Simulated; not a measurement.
# H-type MoTe2 bilayer (3R stacking): dipole of the cell against applied field, fitted and tested on a withheld row

System: H-type MoTe2 bilayer (3R stacking), 4 Te and 2 Mo in the cell. Cell as run: a = 3.505, b = 3.505, c = 28.488 Å, angles 90.0, 90.0, 120.0°, 6 atoms. From the study “H-type MoTe2 bilayer (3R stacking) in a perpendicular field”.

Method: plane-wave DFT, PBE-D3(BJ), built-in PAW; response to a field along the normal, atoms held. The program's warnings: xc potential rough in thin density. Semilocal functionals give gaps that are too small, and excitons are not included. Spin-orbit coupling is left out, which matters for the bands of elements this heavy.

Computed values, one withheld:

```csv
applied field (V/Å),dipole of the cell (e·Å)
-0.4,-0.2927
-0.3,-0.2183
-0.2,-0.1439
-0.1,-0.0696
-0.05,-0.0324
0,0.0047
0.05,?
0.1,0.0790
0.2,0.1534
0.3,0.2277
0.4,0.3022
```

**Question.** Choose a law, fit it, and give the withheld dipole of the cell (applied field = 0.05 V/Å).

**Law.** In a weak field the induced dipole is proportional to the field, so the points should lie on a straight line whose intercept is the permanent dipole. In symbols, p = c0 + c1 F, with dipole of the cell in e·Å.

**Fit.** Least squares on 10 rows: the means are -0.005 for F and 0.00101 for the value; the sums about the means are Sxx = 0.60225 and Sxy = 0.447751. So c1 = Sxy/Sxx = 0.743463 and c0 = 0.00101 − c1 × (-0.005) = 0.0047273.

```csv
applied field (V/Å),computed,fit,computed − fit
-0.4,-0.2927,-0.29266,-0.00004
-0.3,-0.2183,-0.21831,0.00001
-0.2,-0.1439,-0.14397,0.00007
-0.1,-0.0696,-0.06962,0.00002
-0.05,-0.0324,-0.03245,0.00005
0,0.0047,0.00473,-0.00003
0.1,0.0790,0.07907,-0.00007
0.2,0.1534,0.15342,-0.00002
0.3,0.2277,0.22777,-0.00007
0.4,0.3022,0.30211,0.00009
```

The slope, 0.743 e Å²/V, is the response of the cell; times 14.40 eV Å it is a polarisability volume α of 10.7 Å³. Over the cell's area of 10.64 Å², 4πα/A = 12.6 Å, which in a slab model is d (1 − 1/ε).

**Prediction.** At applied field = 0.05 V/Å the law predicts 0.04190 e·Å. The computed value is 0.0419 e·Å, within one unit of its last digit of the prediction. The row lies between fitted rows, so this is an interpolation. The miss is of the size of the rounding of the printed values.

Measured cost of this study's runs, whether or not they are used above (PBE-D3(BJ), Te2Mo, 6 atoms, k-mesh 18×18×1, cutoff 420 eV), all on 4 threads of Intel Xeon at 2.50GHz (Skylake/Cascade Lake), shared host:

| run | runs | wall time |
| --- | --- | --- |
| SCF, bands and DOS | 1 | 54 s |
| SCF and bands | 10 | 55 s to 2.4 min each |

[Logs are printed without paths, hosts, clocks, repeated set-up lines and the standing remarks that a program may print on its own settings, such as how far it seeks lower states.]

[Hosts, paths, dates, database ids (printed as entryN), source tags and the programs' standing remarks are cut or masked in the printed files.]

[Maps of the electrostatic potential energy from the program leave out the sawtooth potential of an applied field or a dipole correction, so their vacuum need not be flat; planar profiles and work functions include it.]
